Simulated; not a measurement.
# V(110) / 4 layers Cr(110) / V(110): conductance against the plane-wave cutoff, part 2 of 2

Wanted: the least effort in the plane-wave cutoff that serves for the transmission of V(110) / 4 layers Cr(110) / V(110).

unnamed code; plane-wave DFT, PBE, PAW files; ballistic transport by layer matching (Landauer), zero bias.

So far: The starting structure; Rung 1; Rung 2; Rung 3; Rung 4; Rung 5.

### 7. Rung 6

This rung of a ladder sets the plane-wave cutoff to 420 eV.

input.yaml reads:

```yaml
crystal:
  lattice:
    - [1.513, -2.1397051199, 0.0]
    - [1.513, 2.1397051199, 0.0]
    - [0.0, 0.0, 24.5264386734]
  atoms:
    - { symbol: V, position: [0.0, 0.0, 0.0436203794] }
    - { symbol: V, position: [0.5, 0.5, 0.1308611382] }
    - { symbol: V, position: [0.0, 0.0, 0.2181018969] }
    - { symbol: V, position: [0.5, 0.5, 0.3053426557] }
    - { symbol: Cr, position: [0.0, 0.0, 0.3867222763] }
    - { symbol: Cr, position: [0.5, 0.5, 0.4622407588] }
    - { symbol: Cr, position: [0.0, 0.0, 0.5377592412] }
    - { symbol: Cr, position: [0.5, 0.5, 0.6132777237] }
    - { symbol: V, position: [0.0, 0.0, 0.6946573443] }
    - { symbol: V, position: [0.5, 0.5, 0.7818981031] }
    - { symbol: V, position: [0.0, 0.0, 0.8691388618] }
    - { symbol: V, position: [0.5, 0.5, 0.9563796206] }
kpoints:
  mp_grid: { grid: [13, 13, 1] }
hamiltonian:
  xc: pbe
scf:
  occupations: { method: fermi_dirac, width: 0.1 }
output:
  transmission:
    leads: [[0, 1]]
    kmesh: [20, 20]
    e_range: [-0.27, 0.27]
    de: 0.036
basis:
  ecutwfc: 420
```

Command:

```bash
$ dft run input.yaml --threads 4 --pin off --max-ram 8192MiB --backend cpu --events-out ev --progress --plain --runs-dir out
```

Numbers of over 12 decimals in the logs are rounded to 6 here.

The log of the run:

```text
[...]
Crystal: 12 atoms, lattice volume = 158.803 Å³
Basis set: ecut = 420 eV, 3119 PW (Γ)
Bands: 96, of which v1, the nominal top of the filled ones, is band 80 counted from 1 (79 counted from 0)
Symmetry: 8 space group operations
[...]
k-points: 49 of 169
[...]
SCF iter   1: F=—  HF=-36810.518175 eV  |F-HF|=—  |Δ(HF+E_count)|=         —  Δρ=2.57e-2  dr2=4.29e1  ethr=1.77e-3  ⟨swp⟩=5.4  Hψ=16066  notcnv=0
[...]
SCF iter   9: F=-36810.325070 eV  HF=-36810.325070 eV  |F-HF|=2.26e-8  |Δ(HF+E_count)|=   5.70e-9  Δρ=1.87e-6  dr2=2.31e-8  ethr=6.25e-11  ⟨swp⟩=1.0  Hψ=9628  notcnv=0
SCF 1 converged in 9 iterations: F = -36810.325070 eV  dr2 = 2.31e-8
[...]
transmission: 352 of 3441 steps passed
transmission: 693 of 3441 steps passed
[...]
transmission: 3441 of 3441 steps passed
SCF converged after 9 iterations
Free energy (F): -36810.325070 eV
[...]
Internal energy: -36809.817814 eV  (E = F + TS)
E sigma→0 (E₀):  -36810.071442 eV
Entropy (-TS):   -0.507255 eV (-42.271 meV/atom)
Fermi energy:    16.763843 eV
[...]
--- Band table (eV; the first three rows and the last of 49) ---
  k-point 0: bands = [... 76 lower, 16.8343, 16.9411, 16.9529, 16.9922, 17.0520, 17.1180, 17.1381, 17.1628, ... 12 higher]
  k-point 1: bands = [... 76 lower, 16.6884, 16.8373, 16.8990, 16.9313, 17.0256, 17.0725, 17.1994, 17.2537, ... 12 higher]
  k-point 2: bands = [... 76 lower, 16.5709, 16.7075, 16.7516, 16.7625, 16.7962, 16.8842, 16.9701, 17.0167, ... 12 higher]
  k-point 48: bands = [... 76 lower, 17.1093, 17.1897, 17.6813, 17.6831, 17.8608, 18.2143, 18.2696, 18.3633, ... 12 higher]
--- Transmission ---
  basis      : 63 plane waves across, 31 finite elements along
  points     : 111, standing for a mesh of 20 x 20
[...]
filled         : 19.0 meV over the level at which it is neutral
    channels       : 1.607500e0 a spin
[...]
slowest decay  : 0.0649 /Å at (-0.2500, 0.1000)
  junction   : crystal 0 to crystal 0, 0.70 to 23.08 Å
    transmission   : 7.566893e-1 a spin
[...]
resistance     : 5.8765e-4 Ω µm² beyond half of each lead's own
```

Run time: 54 s. Hardware: 4 threads of Arm Neoverse V2, shared host; peak memory 0.96 GiB.

This run has no spin polarisation, although Cr and V can carry a moment.

This step gave:

- free energy: -36810.3251 eV
- energy at zero smearing: -36810.0714 eV
- Fermi energy: 16.76 eV
- cell area: 6.475 Å²
- step of the lead's potential: 4.2 meV
- ballistic conductance of the lead: 1.99e15 S/m²
- estimated errors of the lead's conductance: 0, 7.5, 2.8 % (band edges, k-mesh, distance from neutral)
- lead conductance per cell: 1.667 G₀
- conductance of the junction: 9.18e14 S/m²
- junction conductance per cell: 0.7673 G₀
- estimated errors of the junction's conductance: 0.1, 0, 8.6, 2.4, 1.5 % (energy step, band edges, k-mesh, leads' steps, distance from neutral)
- area resistance that the stack adds (contact term taken off, spin by spin): 0.5877 fΩ m²

Per spin. The transmission, zone mean by energy, zero at the Fermi level:

```
energy (eV)  transmission, zone mean
     -0.270                    0.829
     -0.234                    0.864
     -0.198                    0.828
     -0.162                    0.823
     -0.126                    0.817
     -0.090                    0.809
     -0.054                    0.802
     -0.018                    0.783
      0.018                    0.757
      0.054                    0.731
      0.090                    0.703
      0.126                    0.677
      0.162                    0.654
      0.198                    0.637
      0.234                    0.627
      0.270                    0.594
```

The lead's potential steps by 4.2 meV from period to period, small in itself. The program estimates the junction's conductance to 8.6 % from the k-mesh, 1.5 % from the leads' distance from neutral and 2.4 % from their steps.

### 8. Rung 7

This rung of a ladder sets the plane-wave cutoff to 500 eV.

Edit input.yaml of step 7 so:

```diff
@@ -31,2 +31,2 @@
 basis:
-  ecutwfc: 420
+  ecutwfc: 500
```

The log of the run:

```text
[...]
Crystal: 12 atoms, lattice volume = 158.803 Å³
Basis set: ecut = 500 eV, 4059 PW (Γ)
Bands: 96, of which v1, the nominal top of the filled ones, is band 80 counted from 1 (79 counted from 0)
Symmetry: 8 space group operations
[...]
k-points: 49 of 169
[...]
--- Transmission ---
  basis      : 67 plane waves across, 34 finite elements along
  points     : 111, standing for a mesh of 20 x 20
[...]
filled         : 18.8 meV over the level at which it is neutral
    channels       : 1.607500e0 a spin
[...]
slowest decay  : 0.0645 /Å at (-0.2500, 0.1000)
  junction   : crystal 0 to crystal 0, 0.70 to 23.08 Å
    transmission   : 7.567537e-1 a spin
[...]
resistance     : 5.8767e-4 Ω µm² beyond half of each lead's own
[key lines of the parts left out:]
SCF converged after 9 iterations
Free energy (F): -36810.345754 eV
Fermi energy:    16.762114 eV
```

The job ended after 76 s (4 threads; peak memory 1.1 GiB; 4.7 min of CPU time).

Numbers from this step:

| Quantity | Value |
| --- | --- |
| free energy | -36810.3458 eV |
| energy at zero smearing | -36810.0921 eV |
| junction conductance per cell | 0.7674 G₀ |
| estimated errors of the junction's conductance | 0.1, 0, 8.6, 1.6, 1.5 % (energy step, band edges, k-mesh, leads' steps, distance from neutral) |

The conductance of the junction is 9.2e14 S/m², 0.0054 % over the 9.2e14 S/m² of the last finished run, within the error estimates, leads' steps apart, of 8.6 and 8.6 %.

### 9. Rung 8

This rung of a ladder sets the plane-wave cutoff to 600 eV.

Edit input.yaml of step 8 so:

```diff
@@ -31,2 +31,2 @@
 basis:
-  ecutwfc: 500
+  ecutwfc: 600
```

The log of the run:

```text
[...]
Crystal: 12 atoms, lattice volume = 158.803 Å³
Basis set: ecut = 600 eV, 5259 PW (Γ)
Bands: 96, of which v1, the nominal top of the filled ones, is band 80 counted from 1 (79 counted from 0)
Symmetry: 8 space group operations
[...]
k-points: 49 of 169
[...]
--- Transmission ---
  basis      : 83 plane waves across, 37 finite elements along
  points     : 111, standing for a mesh of 20 x 20
[...]
filled         : 18.8 meV over the level at which it is neutral
    channels       : 1.607500e0 a spin
[...]
slowest decay  : 0.0643 /Å at (-0.2500, 0.1000)
  junction   : crystal 0 to crystal 0, 0.70 to 23.08 Å
    transmission   : 7.567996e-1 a spin
[...]
resistance     : 5.8775e-4 Ω µm² beyond half of each lead's own
[key lines of the parts left out:]
SCF converged after 9 iterations
Free energy (F): -36810.355241 eV
Fermi energy:    16.761518 eV
```

Elapsed: 1.9 min, on 4 threads; peak memory 1.4 GiB.

Numbers from this step:

```
free energy                                    : -36810.3552 eV
energy at zero smearing                        : -36810.1016 eV
ballistic conductance of the lead              : 2.00e15 S/m²
estimated errors of the lead's conductance     : 0, 7.5, 2.7 % (band edges, k-mesh, distance from neutral)
junction conductance per cell                  : 0.7673 G₀
estimated errors of the junction's conductance : 0.1, 0, 8.6, 3.2, 1.4 % (energy step, band edges, k-mesh, leads' steps, distance from neutral)
```

Per spin. Transmission, zone mean against energy, zero at the Fermi level:

```
energy (eV)  transmission, zone mean
     -0.270                    0.828
     -0.234                    0.863
     -0.198                    0.828
     -0.162                    0.823
     -0.126                    0.817
     -0.090                    0.809
     -0.054                    0.802
     -0.018                    0.783
      0.018                    0.757
      0.054                    0.731
      0.090                    0.703
      0.126                    0.677
      0.162                    0.654
      0.198                    0.637
      0.234                    0.627
      0.270                    0.595
```

The conductance of the junction is 9.2e14 S/m², 0.0033 % under the 9.2e14 S/m² of the last finished run, within the error estimates, leads' steps apart, of 8.6 and 8.6 %.

### 10. Cost and result by level

Times are for 4 threads of Arm Neoverse V2, shared host. The runs compared:

```
no.  rung (eV)  conductance of the junction (S/m²)  area resistance that the stack adds (contact term taken off, spin by spin) (fΩ m²)     time  memory (GiB)
  1        420                             9.18e14                                                                              0.5877     54 s          0.96
  2        500                             9.18e14                                                                              0.5877     76 s           1.1
  3        600                             9.18e14                                                                              0.5877  1.9 min           1.4
```

The runs together. The transmission, zone mean, 420 = 500 = 600 by energy, zero at the Fermi level:

```
energy (eV)  transmission, zone mean, 420 = 500 = 600
     -0.270                                     0.829
     -0.234                                     0.864
     -0.198                                     0.828
     -0.162                                     0.823
     -0.126                                     0.817
     -0.090                                     0.809
     -0.054                                     0.802
     -0.018                                     0.783
      0.018                                     0.757
      0.054                                     0.731
      0.090                                     0.703
      0.126                                     0.677
      0.162                                     0.654
      0.198                                     0.637
      0.234                                     0.627
      0.270                                     0.594
```

### 11. What came out

* conductance, plane-wave cutoff 420: 0.9182×10¹⁵ S/m²
* conductance, plane-wave cutoff 500: 0.9183×10¹⁵ S/m²
* conductance, plane-wave cutoff 600: 0.9183×10¹⁵ S/m²

In words: Over the ladder the conductance spans 72 %. Distance from the last rung (600, 1.9 min): 150: 41 % in 14 s; 200: 42 % in 19 s; 250: 12 % in 25 s; 300: 2.2 % in 30 s; 360: 0.090 % in 42 s; 420: 0.0022 % in 54 s; 500: 0.0033 % in 76 s. From 360 on, every rung lies within 2 % of the last, at 37 % of its time. That rung is coarser than advised, so other results of it aren't to be trusted. The area resistance, a difference of two terms and so more sensitive, spans 0.588 to 0.588 fΩ m² over the rungs at advised settings. The last rung is a reference, not a proven limit, and errors from the settings that all rungs share don't show in this ladder. The runs have no spin polarisation, although Cr can order magnetically, which would change the channels. Among the rungs at advised settings, the program's error estimate for the conductance, leads' steps apart, is near 8.6 %. Cr(110) is stretched by 4.9 % in plane to fit V(110), at its own atomic volume.

[Logs are printed without paths, hosts, clocks, repeated set-up lines and the standing remarks that a program may print on its own settings, such as how far it seeks lower states.]

[Hosts, paths, dates, database ids (printed as entryN), source tags and the programs' standing remarks are cut or masked in the printed files.]
